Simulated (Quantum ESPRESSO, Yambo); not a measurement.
# A GW chain in Yambo: SnS2 (1T monolayer), part 2 of 2

How does a plane-wave GW calculation on SnS2 (1T monolayer) run from the first input to the gap?

Quantum ESPRESSO 7.5 and Yambo 5.3.0; PBE and many-body steps on it, plane waves. Known limits of the many-body steps: not at the basis limit; no spin-orbit coupling.

So far. Step 3 (Bands along the symmetry lines): The gap is 1.564 eV, −0.064 eV from the run before at this level. Step 4 (Empty states on the mesh, 6×6×1 mesh, 158 bands): On this mesh the gap is 1.563 eV.

**5. Conversion and set-up**

This step: Yambo 5.3.0; conversion and set-up on PBE, plane waves, norm-conserving pseudopotentials.

The states are converted to the many-body program's format and the q mesh is built.

The run is started by

```bash
$ (cd o/x.save; p2y > p2y.log; mv SAVE ../..); yambo > setup.log
```

Output:

```text
 Yambo, version 5.3.0

 [02] CORE Variables Setup
 =========================

  [02.01] Unit cells
  ==================

  Cell kind             :  HCP
  Atoms in the cell     :  Sn  S
  number of Sn atoms    :  1
  number of S  atoms    :  2

  List of atomic masses
  Mass of Sn    :  118.7100
  Mass of S     :  32.06000

  List of atomic coordinates    : [cc]
  Sn1       :   0.00000   0.00000  14.17295  order 1
  S1       : -0.16110E-09   4.0422       16.970      order 2
  S2       :   3.50068   2.02112  11.37561  order 3

  Alat factors          :   7.00137   6.06336  28.34589 [a.u.]
  Direct lattice volume :   1203.34    [a.u.]
  Direct lattice vectors:  A[ 1 ]  A[ 2 ]  A[ 3 ]
   A[ 1 ]:   1.0000     -0.62333E-10   0.0000      [iru]
    7.0014     -0.37795E-09   0.0000      [cc]
   A[ 2 ]: -0.500000  1.000000  0.000000  [iru]
  -3.500685  6.063364  0.000000  [cc]
   A[ 3 ]:  0.000000  0.000000  1.000000  [iru]
    0.00000   0.00000  28.34589  [cc]

  Recip. lattice volume :  0.206136 [a.u.]
  Recip. lattice vectors:  B[ 1 ]  B[ 2 ]  B[ 3 ]
   B[ 1 ]:  1.000000  0.500000  0.000000  [iku]
   0.897422  0.518127 -0.000000  [cc]
   B[ 2 ]:  0.62333E-10   1.0000       0.0000      [iku]
   0.55939E-10   1.0363      -0.0000      [cc]
   B[ 3 ]:  0.000000  0.000000  1.000000  [iku]
  -0.000000 -0.000000  0.221661  [cc]

  [02.02] Symmetries
  ==================

  Inversion symmetry    : yes
  Spatial inversion     : yes
  Inversion index       :   7
  K-space Time-reversal : no
  Magnetic symmetries   : no
  Group table correct   : yes
  Symmetries units      :  [cc]

   [S  1]:   1.0000      0.29294E-26   0.0000     -0.13273E-16   1.0000       0.0000       0.0000       0.0000       1.0000
   [S  2]:   1.0000     -0.10796E-09   0.0000     -0.93499E-10  -1.0000       0.0000       0.0000       0.0000      -1.0000
   [S  3]: -0.500000  0.866025  0.000000 -0.866025 -0.500000  0.000000  0.000000  0.000000  1.000000
[...]
[S 11]:  0.500000  0.866025  0.000000  0.866025 -0.500000  0.000000  0.000000  0.000000  1.000000
   [S 12]:  0.500000 -0.866025  0.000000 -0.866025 -0.500000  0.000000  0.000000  0.000000  1.000000

  [02.03] Reciprocal space
  ========================

  nG shells         :   5606
  nG charge         :  125187
  nG WFs            :  18625
  nC WFs            :  15646
  G-vecs. in first 80 shells:  [ Number ]
     1    3    5    7    9   15   27   29   41
    53   55   67   79   81   93   95  101  113
   125  137  149  151  163  175  181  193  205
[...]
787   811   823   835   847   871   873   885
  ...
  Shell energy in first 80 shells:  [ mHa ]
[...]
4583.32      4604.33      4642.78      4688.71      4815.10      4832.20      4856.77      4930.47      4962.15
    5053.30      5120.23      5148.36      5225.27      5330.66      5352.01      5446.37      5527.54      5685.27
[...]
K/Q-points units:
  rlu = crystal or reduced units; cc = cartesian coordinates; iku = interal k-units

  K [1]          [rlu]:  0.000000  0.000000  0.000000
         WF components:  15641
  K [2]          [rlu]:  0.66256E-26  0.16667       0.0000
         WF components:  15646
  K [3]          [rlu]:  0.13251E-25  0.33333       0.0000
         WF components:  15634
  K [4]          [rlu]: -0.99134E-26 -0.50000       0.0000
         WF components:  15632
  K [5]          [rlu]:  0.166667  0.166667  0.000000
         WF components:  15636
  K [6]          [rlu]:  0.166667  0.333333  0.000000
         WF components:  15646
  K [7]          [rlu]:  0.333333  0.333333  0.000000
         WF components:  15642

  [02.05] Energies & Occupations
  ==============================

  [X] === General ===
  [X] Electronic Temperature                        :  0.000000  0.000000 [eV K]
  [X] Bosonic    Temperature                        :  0.000000  0.000000 [eV K]
  [X] Finite Temperature mode                       : no
  [X] El. density                                   :  0.19067E+24 [cm-3]
  [X] Fermi Level                                   : -1.472907 [eV]

  [X] === Gaps and Widths ===
  [X] Conduction Band Min                           :  1.563148 [eV]
  [X] Valence Band Max                              :  0.000000 [eV]
  [X] Filled Bands                                  :  17
  [X] Empty Bands                                   :   18  158
  [X] Direct Gap                                    :  1.797267 [eV]
  [X] Direct Gap localized at k                     :   4
  [X] Indirect Gap                                  :  1.563148 [eV]
  [X] Indirect Gap between kpts                     :   2   4
  [X] Last valence band width                       :  0.560806 [eV]
  [X] 1st conduction band width                     :  1.274001 [eV]

  E @ K [1]:  [eV]
  -128.7679  -84.5429  -84.5429  -84.5401  -20.7563  -20.7563  -20.7233  -20.7001
[...]
occ @ K [1]
[...]
E @ K [2]:  [eV]
[...]
occ @ K [2]
[...]
E @ K [3]:  [eV]
[...]
occ @ K [3]
[...]
E @ K [4]:  [eV]
[...]
occ @ K [4]
[...]
E @ K [5]:  [eV]
[...]
occ @ K [5]
[...]
E @ K [6]:  [eV]
[...]
occ @ K [6]
[...]
E @ K [7]:  [eV]
[...]
occ @ K [7]
[...]
0.000000  0.000000  0.000000  0.000000  0.000000  0.000000  0.000000  0.000000
   0.000000  0.000000  0.000000  0.000000  0.000000  0.000000  0.000000  0.000000

 [03] Transferred momenta grid and indexing
 ==========================================

 IBZ Q-points                                      :   7
 BZ  Q-points                                      :   36

 K/Q-points units:
 rlu = crystal or reduced units; cc = cartesian coordinates; iku = interal k-units

 Q [1]          [rlu]:  0.000000  0.000000  0.000000
 Q [2]          [rlu]: -0.25544E-17  0.16667       0.0000
 Q [3]          [rlu]: -0.51087E-17  0.33333       0.0000
 Q [4]          [rlu]:  0.76631E-17 -0.50000       0.0000
 Q [5]          [rlu]:  0.166667  0.166667  0.000000
 Q [6]          [rlu]:  0.166667  0.333333  0.000000
 Q [7]          [rlu]:  0.333333  0.333333  0.000000

  [03.01] X indexes
  =================

   [03.01.01] Sigma indexes
   ========================

 [06] Game Over & Game summary
```

**6. Screening and self-energy, 6×6×1 mesh, 158 bands, screening to 142.9 eV**

G0W0 replaces the xc potential by the self-energy, built once from these orbitals. Only a window of levels is corrected, while the sums run over the empty bands that the input names.

This step: G0W0 on PBE, plane waves, norm-conserving pseudopotentials.

Input file gw1.in:

```
HF_and_locXC
gw0
dyson
ppa
em1d
rim_cut
rim_w
RandQpts= 3000000
RandGvec= 100 RL
CUTGeo= "slab z"
RandGvecW= 9 RL
EXXRLvcs= 84 Ry
VXCRLvcs= 336 Ry
Chimod= "HARTREE"
% BndsRnXp
 1 | 158 |
%
NGsBlkXp= 10.5 Ry
% LongDrXp
 1 | 1 | 0 |
%
% GbndRnge
 1 | 158 |
%
DysSolver= "n"
ExtendOut
PPAPntXp= 27.21138 eV
% QPkrange
 2 | 2 | 16 | 19 |
 4 | 4 | 16 | 19 |
 1 | 1 | 16 | 19 |
%
```

The run is started by

```bash
$ OMP_NUM_THREADS=1 mpirun -n 8 yambo -F gw1.in -J gw1 -C gw1 > gw1.log
```

Output:

```text
 Yambo, version 5.3.0

 [02] CORE Variables Setup
 =========================

  [... cell, symmetries and grids as in the set-up ...]

  [02.05] Energies & Occupations
  ==============================

  [X] === General ===
  [X] Electronic Temperature                        :  0.000000  0.000000 [eV K]
  [X] Bosonic    Temperature                        :  0.000000  0.000000 [eV K]
  [X] Finite Temperature mode                       : no
  [X] El. density                                   :  0.19067E+24 [cm-3]
  [X] Fermi Level                                   : -1.472907 [eV]

  [X] === Gaps and Widths ===
  [X] Conduction Band Min                           :  1.563148 [eV]
  [X] Valence Band Max                              :  0.000000 [eV]
  [X] Filled Bands                                  :  17
  [X] Empty Bands                                   :   18  158
  [X] Direct Gap                                    :  1.797267 [eV]
  [X] Direct Gap localized at k                     :   4
  [X] Indirect Gap                                  :  1.563148 [eV]
  [X] Indirect Gap between kpts                     :   2   4
  [X] Last valence band width                       :  0.560806 [eV]
  [X] 1st conduction band width                     :  1.274001 [eV]

 [03] Transferred momenta grid and indexing
 ==========================================

 IBZ Q-points                                      :   7
 BZ  Q-points                                      :   36

 K/Q-points units:
 rlu = crystal or reduced units; cc = cartesian coordinates; iku = interal k-units

 Q [1]          [rlu]:  0.000000  0.000000  0.000000
 Q [2]          [rlu]: -0.25544E-17  0.16667       0.0000
 Q [3]          [rlu]: -0.51087E-17  0.33333       0.0000
 Q [4]          [rlu]:  0.76631E-17 -0.50000       0.0000
 Q [5]          [rlu]:  0.166667  0.166667  0.000000
 Q [6]          [rlu]:  0.166667  0.333333  0.000000
 Q [7]          [rlu]:  0.333333  0.333333  0.000000

 [04] Coloumb potential Random Integration (RIM)
 ===============================================

 Performing RIM of v_slab

  [04.01] RIM initialization
  ==========================

  * Diagonal components only detected *

  8 x (sBL volume)        :  0.045808 [a.u.]
  sBZ random points       :  3000000
  Points outside the sBZ  :  24000829
  RL volume               :  0.206136 [a.u.]
  Integrated volume       :  0.206128 [a.u.]

  [04.02] RIM integrals
  =====================

  Gamma point sphere radius             :  0.040553 [a.u.]
  Points outside the sphere             :  2398884
  [Int_sBZ(q=0) 1/q^2]*(Vol_sBZ)^(-1/3) =:  7.515217
                                 should be <:  7.795600

  Summary of Coulomb integrals for non-metallic bands |Q|[au] RIM/Bare

  Q [1] 0.100000E-4 0.964033 * Q [2] 0.172709 1.009679
  Q [5] 0.299141 1.028084 * Q [3] 0.345418 1.025441
  Q [6] 0.456945 1.018153 * Q [4] 0.518127 1.014935
  Q [7] 0.598282 1.011400
  Non-periodic chartesian directions : none
  Optical renormalization            :  28.34589 [au]
  Polarizability dimension           : length

 [05] Coloumb potential CutOffslab
 =================================

 Cut directionsZ
 Slab Cutoff:Z
 Symmetry test passed : yes

 [06] Dipoles
 ============

  [06.01] Setup: observables and procedures
  =========================================

  [WARNING] [x,Vnl] slows the Dipoles computation. To neglect it rename the ns.kb_pp file

 [07] Dynamic Dielectric Matrix (PPA)
 ====================================

 [SLK-Inversion]  Pools        :  2
 [SLK-Inversion]  BLACS grid   :  2  2

 [WR./gw1//ndb.pp]---------------------------------------------------------------
  Brillouin Zone Q/K grids (IBZ/BZ)                :    7   36    7   36
  RL vectors                                       :  18639 [WF]
  Coulomb cutoff potential                         : slab z
  Electronic Temperature                           :  0.000000 [K]
  Bosonic    Temperature                           :  0.000000 [K]
  PPA    diel. fun.  energies                      : Perdew, Burke & Ernzerhof(X)+Perdew, Burke & Ernzerhof(C)
  wavefunctions                                    : Perdew, Burke & Ernzerhof(X)+Perdew, Burke & Ernzerhof(C)
  Global Gauge                                     : length
  X matrix size                                    :   677
  X band range                                     :    1  158
  X e/h energy range                               : -1.000000 -1.000000 [eV]
  X Time ordering                                  : R
  X Hxc Kernel                                     : HARTREE
  X Drude frequency                                :  0.000000  0.000000
  X poles                                          :  100.0000 [o/o]
  RL vectors in the sum                            :  18639
  [r,Vnl] included                                 : yes
  Field direction                                  :  0.707107E-5  0.707107E-5   0.00000
  BZ energy Double Grid                            : no
  BZ energy DbGd points                            : 0
  BZ Q point size factor                           : -1.000000
  X Optical Averaged directions                    : none

 [08] Local Exchange-Correlation + Non-Local Fock
 ================================================

 [VXC] Plane waves :  125187
 [EXS] Plane waves :  15665

 QP @ state[ 1 ] K range:  1  2
 QP @ state[ 1 ] b range:  16  19
 QP @ state[ 2 ] K range:   4   4
 QP @ state[ 2 ] b range:  16  19

 [xc] Functional : Perdew, Burke & Ernzerhof(X)+Perdew, Burke & Ernzerhof(C)
 [xc] LIBXC used to calculate xc functional
  PP Number of Atomic Species                      :  2
  NLCC RL compoments                               :  125187
  PP Number of Atomic Species                      :  2
  NLCC RL compoments                               :  125187

 [xc] E_xc :  -22.34428 [Ha]
      E_xc :  -44.68855 [Ry]

  Local XC kind (lXC) : Perdew, Burke & Ernzerhof(X)+Perdew, Burke & Ernzerhof(C)
  Non-Local XC kind (nlXC) : Hartree-Fock

  Corrections @ K [1] :  [eV]
 <16|nlXC|16> = -16.03658  0.12231E-17 <16|lXC|16> = -13.56241 -0.16521E-15
 <17|nlXC|17> = -16.03659  0.43495E-17 <17|lXC|17> = -13.56241 -0.47204E-16
 <18|nlXC|18> = -9.232382 -0.76126E-18 <18|lXC|18> = -12.72253  0.73757E-18
 <19|nlXC|19> = -6.687042  0.36361E-17 <19|lXC|19> = -10.93135  0.47204E-16

  Corrections @ K [2] :  [eV]
 <16|nlXC|16> = -15.66433  0.13876E-16 <16|lXC|16> = -12.40260  0.94408E-16
 <17|nlXC|17> = -15.99623  0.54443E-17 <17|lXC|17> = -13.50484  0.10621E-15
 <18|nlXC|18> = -9.729497  0.14700E-17 <18|lXC|18> = -13.51639 -0.18882E-15
 <19|nlXC|19> = -6.545600  0.49316E-18 <19|lXC|19> = -10.89920 -0.94408E-16

  Corrections @ K [4] :  [eV]
 <16|nlXC|16> = -15.91792 -0.11729E-17 <16|lXC|16> = -12.81514 -0.14161E-15
 <17|nlXC|17> = -15.98394  0.59175E-17 <17|lXC|17> = -13.33580  0.47204E-16
 <18|nlXC|18> = -9.005317  0.43177E-17 <18|lXC|18> = -12.41369  0.14161E-15
 <19|nlXC|19> = -6.372511  0.37439E-18 <19|lXC|19> = -10.74006  0.47204E-16

 [09] Dyson equation: Newton solver
 ==================================

  [09.01] RIM-W interpolation
  ===========================

  [WARNING] RIM-W works only for 2D semiconductors with slab cutoff
  Found compatible q grid: 2D
  q_min[ 1 ]:  0.16667      0.18334E-11   0.0000     [rlu]
   0.166667  0.083333  0.000000 [iku]
  q_min[ 2 ]:  0.25544E-17  0.16667       0.0000     [rlu]
   0.10389E-10  0.16667       0.0000     [iku]
  G-vectors :   9
  G-vectors loaded:   63
  Number of interpolated frequencies:  2

  Evaluating coefficients q = 0
  Evaluating coefficients q = 0

  [09.02] RIM-W integrals
  =======================

  8 x (sBL volume)        :  0.045808 [a.u.]
  sBZ random points       :  3000000
  Points outside the sBZ  :  24000829
  RL volume               :  0.206136 [a.u.]
  Integrated volume       :  0.206128 [a.u.]

  [09.03] RIM integrals
  =====================

  Comparison between head Wc = W - v averages: < Wc > [au] RIM-W/RIM

   < -Wc [Q = 1] > 0.287522E-1 0.270368E-4 * < -Wc [Q = 2] > 0.005043 0.004867
   < -Wc [Q = 3] > 0.960008E-3 0.942407E-3 * < -Wc [Q = 4] > 0.332397E-3 0.328758E-3
   < -Wc [Q = 5] > 0.001389 0.001360 * < -Wc [Q = 6] > 0.471068E-3 0.466335E-3
   < -Wc [Q = 7] > 0.229796E-3 0.228613E-3

  Comparison between head Wc = W - v averages: < Wc > [au] RIM-W/RIM

   < -Wc [G = 1,G`=0] > 0.287522E-1 0.270368E-4 * < -Wc [G = 2,G`=0] >-0.001885 0.000000
   < -Wc [G = 3,G`=0] >-0.001885 0.000000 * < -Wc [G = 4,G`=0] > 0.740863E-5  0.00000
   < -Wc [G = 5,G`=0] > 0.742568E-5  0.00000 * < -Wc [G = 6,G`=0] > 0.136055E-3  0.00000
   < -Wc [G = 7,G`=0] > 0.136037E-3  0.00000 * < -Wc [G = 8,G`=0] >-0.290104E-4  0.00000
   < -Wc [G = 9,G`=0] >-0.290091E-4  0.00000

 [10] G0W0 (W PPA)
 =================

 [  GW  ] Bands range     :    1  158
 [GW/PPA] G damping       :  0.100000 [eV]

 QP @ state[ 1 ] K range:  1  2
 QP @ state[ 1 ] b range:  16  19
 QP @ state[ 2 ] K range:   4   4
 QP @ state[ 2 ] b range:  16  19

  Sc/G bands                                       :    1  158
  Sc/G damping                                     :  0.100000 ev
  Sc bands terminator                              : no
  Sx RL components                                 :  15665

  QP @ state[ 1 ] K range                          :  1  2
  QP @ state[ 1 ] b range                          :  16  19
  QP @ state[ 2 ] K range                          :   4   4
  QP @ state[ 2 ] b range                          :  16  19
  GF energies kind                                 : Perdew, Burke & Ernzerhof(X)+Perdew, Burke & Ernzerhof(C)
  GF WF`s kind                                     : Perdew, Burke & Ernzerhof(X)+Perdew, Burke & Ernzerhof(C)
  Xs energies kind                                 : Perdew, Burke & Ernzerhof(X)+Perdew, Burke & Ernzerhof(C)
  Xs WF`s kind                                     : Perdew, Burke & Ernzerhof(X)+Perdew, Burke & Ernzerhof(C)

 [14] Game Over & Game summary
```

This step gave:

- G0W0 gap on the points computed: 3.091 eV
- starting gap on the mesh: 1.563 eV
- k of the valence top: 0, 0.1667, 0
- k of the conduction bottom: 0, -0.5, 0
- least direct G0W0 gap on the computed points: 3.368 eV
- Z at the valence top: 0.7543
- Z at the conduction bottom: 0.7816

The gap on the mesh goes from 1.56 eV to 3.09 eV, a correction of +1.53 eV. The start differs from the 1.63 eV found before because the two sample other k points.

Limits: finite bands, cutoff and mesh; no spin-orbit coupling. v1 is the top filled band, c1 the lowest empty one. Levels before and after the correction, in eV, zero at the valence-band top of each column:

```tsv
	conduction bottom	valence top
Kohn-Sham	1.56	0.00
G0W0	3.09	0.00
```

```tsv
	level	energy (eV)
Kohn-Sham	(0 0.167 0) v2	-0.613
Kohn-Sham	(0 0.167 0) v1	0.000
Kohn-Sham	(0 0.167 0) c1	2.837
Kohn-Sham	(0 0.167 0) c2	4.634
Kohn-Sham	(0 -0.5 0) v2	-0.429
Kohn-Sham	(0 -0.5 0) v1	-0.234
Kohn-Sham	(0 -0.5 0) c1	1.563
Kohn-Sham	(0 -0.5 0) c2	4.796
G0W0	(0 0.167 0) v2	-0.828
G0W0	(0 0.167 0) v1	0.000
G0W0	(0 0.167 0) c1	4.464
G0W0	(0 0.167 0) c2	6.130
G0W0	(0 -0.5 0) v2	-0.598
G0W0	(0 -0.5 0) v1	-0.277
G0W0	(0 -0.5 0) c1	3.091
G0W0	(0 -0.5 0) c2	6.287
```

**7. Where the time went**

Times are wall times on the hardware named with each run, good to a factor of about two.

```tsv
step	time	memory (GiB)
ground state	33 s	1.1
bands along the symmetry lines	18 s	0.97
empty states on the mesh	52 s	1.3
```

**8. Results**

```json
{
 "PBE gap": "1.56 eV, indirect",
 "G0W0 gap on the mesh": "3.09 eV",
 "GW settings": "6×6×1 mesh, 158 bands, screening to 142.9 eV, Godby-Needs plasmon pole",
 "known limits": "not at the basis limit; no spin-orbit coupling"
}
```

In words: G0W0 moves the gap on the mesh from 1.56 eV to 3.09 eV (+1.53 eV), with Z of 0.75 and 0.78 at the edges. Only 3 of the mesh's irreducible points were corrected, so a valley elsewhere could overtake. The dearest step here is «screening and self-energy». Bands and cutoff are finite, so the gap is not at the basis limit. The miss can reach some tenths of an eV and take either sign; the mesh is an error of its own. In the G0W0 run levels were corrected at 3 k points alone, so a gap called «on the mesh» is the least over those, and an edge elsewhere would be missed. The many-body steps are scalar-relativistic: spin-orbit coupling is not in them.

[Paths, hosts, dates, memory and timing lines, banners, echoed tables and standing remarks are left out of the program output.]

[Logs are printed without paths, hosts, clocks, repeated set-up lines and the standing remarks that a program may print on its own settings, such as how far it seeks lower states.]

[Runs of the session that timed out or met a known fault of the program may be left out.]

[Hosts, paths, dates, database ids (printed as entryN), source tags and the programs' standing remarks are cut or masked in the printed files.]
